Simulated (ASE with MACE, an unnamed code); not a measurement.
# W in place of Co at several sites of (10-13) twin boundary in hcp Co with 11 % W, 2 of 8 solute atoms at the boundaries (70 atoms), part 4 of 4

Aim: make W in place of Co at several sites of (10-13) twin boundary in hcp Co with 11 % W, 2 of 8 solute atoms at the boundaries (70 atoms), relax each, and compare their energies.

unnamed code; Kohn-Sham DFT, PBE, PAW (set soft_2), plane waves.

The cell: 62 Co and 8 W. The cell is under 6 Å thick along one periodic direction. The levels lack spin–orbit coupling.

So far. Step 7 (W on a site of Co, site Co31): The relaxation converged after 6 steps, 0.481 eV below its start, with a largest force component of 0.017 eV/Å.

### Step 8. W on a site of Co, site Co54

The site has 12 bonded neighbours (Co11W) at 2.50 Å on average, in the lower grain. 

Contents of input.yaml:

```yaml
crystal:
  lattice:
    - [8.59978, 0.0, 0.0]
    - [-2.22036, 4.53095, 0.0]
    - [0.0, 0.0, 20.79892]
  atoms:
    [... atom lines 1 to 50 left out ...]
    - { symbol: Co, position: [0.62794, 0.71701, 0.43883], spin: 1.7 }
    - { symbol: Co, position: [0.16599, 0.86738, 0.44485], spin: 1.7 }
    - { symbol: Co, position: [0.87281, 0.65377, 0.49809], spin: 1.7 }
    - { symbol: W, position: [0.39729, 0.80595, 0.49948], spin: 1.7 }
    - { symbol: Co, position: [0.90878, 0.7119, 0.95135], spin: 1.7 }
    - { symbol: Co, position: [0.46468, 0.88951, 0.94082], spin: 1.7 }
    - { symbol: Co, position: [0.16375, 0.64609, 0.89908], spin: 1.7 }
    [... atom lines 58 to 70 left out ...]
magnetization:
  spin_polarized: true
kpoints:
  mp_grid: { grid: [2, 4, 1] }
hamiltonian:
  xc: pbe
scf:
  occupations: { method: fermi_dirac, width: 0.1 }
  lower_state_search: "off"
output:
  forces: true
  eigenvalues: true
relax:
  f_tol: 0.05
  max_steps: 90
```

Started as:

```console
dft run input.yaml --threads 6 --pin off --max-ram 102400MiB --backend cuda --events-out ev --progress --plain --runs-dir out
```

Numbers of over 12 decimals in the logs are rounded to 6 here.

Log:

```text
[...]
GPU FFT provider: cuFFT
GPU libraries: cuBLAS 13.8.2, cuFFT 12.4.0, cuSOLVER 12.3.4
Crystal: 70 atoms, lattice volume = 810.434 Å³
Basis set: ecut = 420 eV, 15875 PW (Γ), exchange–correlation on 120×72×288 points (8 copies of the dense FFT grid, shifted against one another)
Bands: 762, of which v1, the nominal top of the filled ones, is band 582 counted from 1 (581 counted from 0)
Symmetry: 1 space group operations
[...]
k-points: 6 of 8 (time reversal used)
[...]
Starting moments: Σ|m| = 105.4 μB on 62 of 70 sites
[...]
GPU buffer pool allocated for 311040 grid points (all kernels)
[...]
SCF iter   1: F=—  HF=-406246.736596 eV  |F-HF|=—  |Δ(HF+E_count)|=         —  Δρ=2.74e-1 (↑1.02e-1 ↓2.74e-1)  dr2=8.37e3  dr2_m=8.10e1  M=61.381 μB ∫|m|=65.690 μB  β_m=0.30  ethr=3.10e-3  ⟨swp⟩=4.0  Hψ=26661  notcnv=0  defer=722
[...]
SCF iter   3: F=—  HF=-406180.449166 eV  |F-HF|=—  |Δ(HF+E_count)|=    7.35e1  Δρ=1.64e-1 (↑1.07e-1 ↓1.64e-1)  dr2=4.59e3  dr2_m=1.57e1  M=55.328 μB ∫|m|=61.676 μB  β_m=0.30  ethr=3.10e-3  ⟨swp⟩=3.0  Hψ=19096  notcnv=0  defer=1149
[...]
SCF iter  12: F=—  HF=-406150.515675 eV  |F-HF|=—  |Δ(HF+E_count)|=   1.14e-1  Δρ=1.45e-2 (↑1.45e-2 ↓1.44e-2)  dr2=9.37e-1  dr2_m=1.47e0  M=72.139 μB ∫|m|=83.333 μB  β_m=0.30  ethr=9.64e-5  ⟨swp⟩=1.2  Hψ=8034  notcnv=0  defer=1116
[...]
SCF iter  14: F=—  HF=-406151.113799 eV  |F-HF|=—  |Δ(HF+E_count)|=   4.81e-1  Δρ=2.85e-2 (↑1.46e-2 ↓2.85e-2)  dr2=2.44e1  dr2_m=1.17e0  M=73.356 μB ∫|m|=85.144 μB  β_m=0.25  ethr=8.05e-5  ⟨swp⟩=2.1  Hψ=15591  notcnv=0  defer=1112  recentre
[...]
SCF iter  31: F=—  HF=-406150.850295 eV  |F-HF|=—  |Δ(HF+E_count)|=   3.31e-6  Δρ=4.48e-5 (↑3.58e-5 ↓4.48e-5)  dr2=6.37e-5  dr2_m=5.54e-6  M=75.195 μB ∫|m|=87.894 μB  β_m=0.24  ethr=9.67e-9  ⟨swp⟩=1.0  Hψ=8031  notcnv=0  defer=1112
SCF iter  32: F=-406150.850257 eV  HF=-406150.850296 eV  |F-HF|=3.86e-5  |Δ(HF+E_count)|=   8.11e-7  Δρ=4.19e-5 (↑2.80e-5 ↓4.19e-5)  dr2=4.38e-5  dr2_m=3.84e-6  M=75.194 μB ∫|m|=87.893 μB  ethr=5.37e-9  ⟨swp⟩=9.4  Hψ=34144  notcnv=0
SCF 1 converged in 32 iterations: F = -406150.850257 eV  dr2 = 4.38e-5
[...]
relax step   1: F+E_penalty+E_count = -406150.85025745 eV  Δ(F+E_penalty+E_count) = +0.000e0 eV  max|allowed force component| = 1.565e0 eV/Å  Δτ_max = 0.0000 Å  (32 SCF iters, dr2 threshold 6.25e-5 eV, accepted)
[...]
relax step   2: F+E_penalty+E_count = -406151.07717576 eV  Δ(F+E_penalty+E_count) = -2.269e-1 eV  max|allowed force component| = 3.342e-1 eV/Å  Δτ_max = 0.0800 Å  (14 SCF iters, dr2 threshold 1.00e-4 eV, accepted)
[...]
relax step   3: F+E_penalty+E_count = -406150.85099211 eV  Δ(F+E_penalty+E_count) = +2.262e-1 eV  max|allowed force component| = 1.096e0 eV/Å  Δτ_max = 0.2000 Å  (22 SCF iters, dr2 threshold 6.98e-6 eV, rejected (line search))
[...]
relax step   4: F+E_penalty+E_count = -406151.12905556 eV  Δ(F+E_penalty+E_count) = -5.188e-2 eV  max|allowed force component| = 5.130e-2 eV/Å  Δτ_max = 0.0428 Å  (29 SCF iters, accepted)
[...]
relax step   5: F+E_penalty+E_count = -406151.13134186 eV  Δ(F+E_penalty+E_count) = -2.286e-3 eV  max|allowed force component| = 6.785e-2 eV/Å  Δτ_max = 0.1000 Å  (26 SCF iters, accepted)
[...]
relax step   6: F+E_penalty+E_count = -406151.13385187 eV  Δ(F+E_penalty+E_count) = -2.510e-3 eV  max|allowed force component| = 2.400e-2 eV/Å  Δτ_max = 0.0087 Å  (20 SCF iters, accepted)
SCF converged after 20 iterations
Magnetization: 74.6611 μB (618.8306 up, 544.1694 down)
Absolute magnetization: 87.5037 μB (∫|ρ↑−ρ↓|, with the PAW one-centre terms)
[...]
Per-site moments (μB) at R_I (Å): [(1.442904, 1.000939), (1.613293, 0.959296), (1.755875, 0.955394), (1.338107, 0.961764), (1.488401, 0.963451), [...]
Free energy (F): -406151.133852 eV
[...]
Internal energy: -406148.611444 eV  (E = F + TS)
E sigma→0 (E₀):  -406149.872648 eV
Entropy (-TS):   -2.522408 eV (-36.034 meV/atom)
Fermi energy:    19.169363 eV
[...]
Σ components = -406151.133852   (vs F -406151.133852, Δ=0.00e0)
--- Forces (eV/Å), atoms counted from 1 ---
  atom   1  Co     0.00866634    -0.00073022    -0.00320336
  atom   2  Co    -0.01389427    -0.00857511     0.00997852
  atom   3  Co     0.01652528     0.00215388    -0.01421665
  atom   4  Co    -0.00523812     0.00252471    -0.00003974
[...]
atom  70  Co     0.00252366    -0.00343199    -0.00011631
  max |Σ_I F_I| component: 4.06e-5 eV/Å
--- Band table (eV; the first three rows and the last of 12) ---
[...]
--- Relaxed structure (6 steps of the walk, 5 accepted, 0 SCFs on fresh bases) ---
  F+E_penalty+E_count = -406151.13385187 eV   max|allowed force component| = 2.400e-2 eV/Å
  atoms:
    - { symbol: Co, position: [0.231484, 0.435334, 0.00234799] }
    - { symbol: Co, position: [0.961586, -0.00430845, 0.044106] }
    - { symbol: Co, position: [0.489877, 0.350560, 0.052543] }
    - { symbol: Co, position: [0.217310, 0.164214, 0.103431] }
[...]
- { symbol: Co, position: [0.155935, 0.886134, 0.558674] }
```

Wall time 61 s (1 × NVIDIA H100 80GB HBM3 with 6 threads of AMD EPYC 7R13 (Zen 3), shared host); peak memory 2.3 GiB.

That memory is the host's; the program planned 33.2 GiB on the GPU.

The relaxation converged after 6 steps, 0.284 eV below its start, with a largest force component of 0.024 eV/Å.

The surroundings of the W atom, after relaxation, nearest first, numbered as they follow in the input and with coordinates relative to it.

| atom | x | y | z | distance (Å) | bonds | moment (μB) |
| --- | --- | --- | --- | --- | --- | --- |
| W54 | 0.00 | 0.00 | 0.00 | 0.00 | 12 | -0.20 |
| Co52 | -2.15 | 0.29 | -1.13 | 2.45 | 11 | 1.17 |
| Co49 | 0.01 | -0.14 | -2.47 | 2.48 | 12 | 0.87 |
| Co19 | -1.09 | 2.24 | 0.06 | 2.49 | 12 | 0.91 |
| Co16 | 1.12 | 1.89 | -1.22 | 2.51 | 12 | 1.45 |
| Co34 | 1.09 | 1.86 | 1.32 | 2.52 | 12 | 0.94 |
| Co67 | -0.09 | -0.10 | 2.54 | 2.54 | 12 | 1.17 |
| Co19 | 1.13 | -2.29 | 0.06 | 2.55 | 12 | 0.91 |
| Co70 | -2.19 | 0.32 | 1.27 | 2.56 | 11 | 1.50 |
| Co17 | -1.01 | -2.03 | -1.18 | 2.56 | 11 | 1.54 |
| Co35 | -1.06 | -1.99 | 1.23 | 2.57 | 11 | 1.48 |
| Co51 | 2.24 | -0.42 | -1.23 | 2.59 | 12 | 1.27 |
| W69 | 2.31 | -0.40 | 1.36 | 2.71 | 12 | -0.21 |

The column of bonds counts only the pairs Co-Co within 3.02 Å, Co-W within 3.02 Å, W-W within 3.02 Å; other neighbours, such as metal atoms beside each other in a compound, aren't counted, and periodic images can show an atom twice.

The largest move is 0.12 Å, by Co40.

### Step 9. W on a site of Co, site Co29

The site has 12 bonded neighbours (Co12) at 2.50 Å on average, in the upper grain. 

Input and log are left out; they have the form of those shown for this kind of step.

Wall time 42 s (1 × NVIDIA H100 80GB HBM3 with 6 threads of AMD EPYC 7R13 (Zen 3), shared host); peak memory 2.4 GiB; 2.5 min of CPU time.

That memory is the host's; the program planned 33.2 GiB on the GPU.

The relaxation converged after 4 steps, 0.156 eV below its start, with a largest force component of 0.035 eV/Å.

Local excerpt of 13 atoms (numbers count through the whole input) about the W atom, after relaxation; x, y, z are measured from there.

```csv
atom,x,y,z,distance (Å),bonds,moment (μB)
W29,0.00,0.00,0.00,0.00,12,-0.24
Co65,-2.05,-1.03,-0.99,2.50,12,0.91
Co61,2.02,-0.43,1.41,2.50,12,0.97
Co26,0.88,1.87,1.42,2.51,12,0.94
Co64,1.10,-2.26,-0.02,2.52,12,1.08
Co66,1.09,1.93,-1.21,2.52,12,0.42
Co64,-1.12,2.27,-0.02,2.53,12,1.08
Co31,2.20,-0.34,-1.22,2.54,12,0.44
Co32,-0.97,0.93,-2.16,2.55,12,1.17
Co27,-2.25,0.34,1.16,2.56,12,0.86
Co67,0.16,-1.35,-2.16,2.56,12,1.16
Co24,-0.20,-0.09,2.56,2.57,12,1.17
Co62,-1.14,-1.97,1.22,2.58,12,1.26
```

The column of bonds counts only the pairs Co-Co within 3.02 Å, Co-W within 3.02 Å, W-W within 3.02 Å; other neighbours, such as metal atoms beside each other in a compound, aren't counted, and periodic images can show an atom twice.

The largest move is 0.09 Å, by Co38.

### Step 10. W on a site of Co, site Co37

The site has 10 bonded neighbours (Co8W2) at 2.52 Å on average, in the lower grain. 

Input and log are left out; they have the form of those shown for this kind of step.

The job ended after 97 s (1 × NVIDIA H100 80GB HBM3 with 6 threads of AMD EPYC 7R13 (Zen 3), shared host; peak memory 2.4 GiB; 5.6 min of CPU time).

That memory is the host's; the program planned 33.2 GiB on the GPU.

The relaxation converged after 8 steps, 0.300 eV below its start, with a largest force component of 0.018 eV/Å.

### Step 11. W on a site of Co, site Co61

The site has 12 bonded neighbours (Co10W2) at 2.52 Å on average, in the upper grain. 

Input and log are left out; they have the form of those shown for this kind of step.

It took 43 s on 1 × NVIDIA H100 80GB HBM3 with 6 threads of AMD EPYC 7R13 (Zen 3), shared host; peak memory 2.4 GiB.

That memory is the host's; the program planned 33.2 GiB on the GPU.

The relaxation converged after 5 steps, 0.328 eV below its start, with a largest force component of 0.028 eV/Å.

A closer look about the W atom, after relaxation: 13 atoms, nearest first, numbered in the order of the input, with positions taken from that point.

| atom | x | y | z | distance (Å) | bonds | moment (μB) |
| --- | --- | --- | --- | --- | --- | --- |
| W61 | 0.00 | 0.00 | 0.00 | 0.00 | 12 | -0.17 |
| Co59 | -1.03 | -1.93 | 1.12 | 2.45 | 12 | 1.15 |
| Co24 | -2.17 | 0.37 | 1.11 | 2.46 | 12 | 1.13 |
| Co29 | -1.94 | 0.47 | -1.48 | 2.49 | 12 | 1.27 |
| Co64 | -0.80 | -1.85 | -1.49 | 2.51 | 12 | 1.31 |
| Co58 | 1.07 | -0.89 | 2.09 | 2.51 | 11 | 1.42 |
| Co23 | -0.09 | 1.40 | 2.09 | 2.52 | 11 | 1.42 |
| Co26 | -1.03 | 2.30 | -0.05 | 2.52 | 12 | 0.68 |
| Co26 | 1.19 | -2.23 | -0.05 | 2.53 | 12 | 0.68 |
| Co25 | 2.18 | 1.09 | 0.92 | 2.60 | 12 | 0.64 |
| Co31 | 0.29 | 0.12 | -2.65 | 2.67 | 12 | 0.67 |
| W63 | 2.43 | -0.25 | -1.30 | 2.76 | 12 | -0.15 |
| W28 | 1.34 | 2.04 | -1.32 | 2.78 | 12 | -0.13 |

The column of bonds counts only the pairs Co-Co within 2.98 Å, Co-W within 2.98 Å, W-W within 2.98 Å; other neighbours, such as metal atoms beside each other in a compound, aren't counted, and periodic images can show an atom twice.

The largest move is 0.11 Å, by W61.

### Step 12. W on a site of Co, site Co53

The site has 12 bonded neighbours (Co11W) at 2.56 Å on average, in the lower grain. 

Input and log are left out; they have the form of those shown for this kind of step.

Elapsed: 50 s, on 1 × NVIDIA H100 80GB HBM3 with 6 threads of AMD EPYC 7R13 (Zen 3), shared host; peak memory 2.4 GiB.

That memory is the host's; the program planned 33.2 GiB on the GPU.

The relaxation converged after 6 steps, 0.196 eV below its start, with a largest force component of 0.0054 eV/Å.

### Step 13. W on a site of Co, site Co60

The site has 12 bonded neighbours (Co9W3) at 2.53 Å on average, in the upper grain. 

Input and log are left out; they have the form of those shown for this kind of step.

The job ended after 60 s (1 × NVIDIA H100 80GB HBM3 with 6 threads of AMD EPYC 7R13 (Zen 3), shared host; peak memory 2.4 GiB).

That memory is the host's; the program planned 33.2 GiB on the GPU.

The relaxation converged after 7 steps, 0.501 eV below its start, with a largest force component of 0.0100 eV/Å.

Local excerpt of 13 atoms (numbers count through the whole input) about the W atom, after relaxation; x, y, z are measured from there.

```csv
atom,x,y,z,distance (Å),bonds,moment (μB)
W60,0.00,0.00,0.00,0.00,12,-0.08
Co55,-0.33,-0.03,2.43,2.46,10,1.37
Co25,1.11,-2.21,-0.10,2.48,12,0.37
Co57,2.08,-0.30,1.33,2.48,12,1.00
Co23,-1.19,-1.95,1.03,2.51,11,1.45
Co58,-2.30,0.41,1.03,2.55,11,1.39
Co25,-1.11,2.32,-0.10,2.57,12,0.37
Co62,2.28,-0.23,-1.27,2.62,12,1.25
Co26,-2.18,-0.99,-1.06,2.62,12,1.32
W22,0.98,2.04,1.38,2.65,12,-0.21
W28,0.17,-1.25,-2.38,2.69,12,-0.13
Co27,1.16,2.05,-1.32,2.70,12,1.12
W63,-0.96,1.01,-2.34,2.73,12,-0.15
```

The column of bonds counts only the pairs Co-Co within 3.02 Å, Co-W within 3.02 Å, W-W within 3.02 Å; other neighbours, such as metal atoms beside each other in a compound, aren't counted, and periodic images can show an atom twice.

The largest move is 0.17 Å, by Co38.

### Step 14. The sites compared

All these cells hold the same atoms, so their energies can be compared with no chemical potential.

| site | neighbours | mean distance (Å) | atoms within 6 Å | region | distance to the other part (Å; 6 means 6 or more) | energy over the best site (eV) | before relaxation (eV) | gain on relaxing (eV) | moment (μB) |
| --- | --- | --- | --- | --- | --- | --- | --- | --- | --- |
| Co29 | Co12 | 2.50 | 74 | upper grain | 4.7 | 0.00 | 0.00 | 0.16 | 73.8 |
| Co53 | Co11W | 2.56 | 76 | lower grain | 2.5 | 0.13 | 0.17 | 0.20 | 74.0 |
| Co21 | Co9W | 2.52 | 72 | upper grain | 2.3 | 0.33 | 0.52 | 0.34 | 74.4 |
| Co37 | Co8W2 | 2.52 | 72 | lower grain | 2.4 | 0.37 | 0.51 | 0.30 | 73.5 |
| Co61 | Co10W2 | 2.52 | 72 | upper grain | 5.6 | 0.58 | 0.75 | 0.33 | 75.1 |
| Co54 | Co11W | 2.50 | 72 | lower grain | 2.5 | 0.66 | 0.78 | 0.28 | 74.7 |
| Co45 | Co9W3 | 2.53 | 73 | lower grain | 6.0 | 0.80 | 1.26 | 0.61 | 75.1 |
| Co31 | Co9W3 | 2.53 | 72 | upper grain | 3.8 | 1.05 | 1.38 | 0.48 | 76.6 |
| Co60 | Co9W3 | 2.53 | 73 | upper grain | 4.1 | 1.06 | 1.40 | 0.50 | 76.1 |

Neighbours are those of the relaxed host within 2.98 Å (Co-Co), 2.98 Å (Co-W); other pairs aren't counted.

### Step 15. Outcome

The cheapest site is Co29 (12 neighbours, Co12, in the upper grain); the dearest, Co60 (12 neighbours, Co9W3, in the upper grain), costs 1.1 eV more. Over 9 sites the energy shows no clear trend with the distance to the other part. Sites with the same first shell differ by up to 0.53 eV, from their geometry, farther neighbours or both. Relaxation gains 0.16 to 0.61 eV and leaves the best site the same.

**Limits.** Defects are neutral and interact with their images. In the spin-polarised runs the search for a state of lower energy was switched off. Only 9 of the 62 Co sites were tried; unless symmetry makes the others alike to these, a cheaper one may exist. Sites that ended on different moments differ in electronic state too. The run was spin polarised, started with 62 parallel moments, ending at 79.3 μB in the cell; that starting order needn't be the real material's, and it bears on forces, charges and levels. The host structure and its lattice constant were typed by rule, without a check against the phase diagram.

The DFT runs together took 11 min of wall time.

[Logs are printed without paths, hosts, clocks, repeated set-up lines and the standing remarks that a program may print on its own settings, such as how far it seeks lower states.]

[Hosts, paths, dates, database ids (printed as entryN), source tags and the programs' standing remarks are cut or masked in the printed files.]
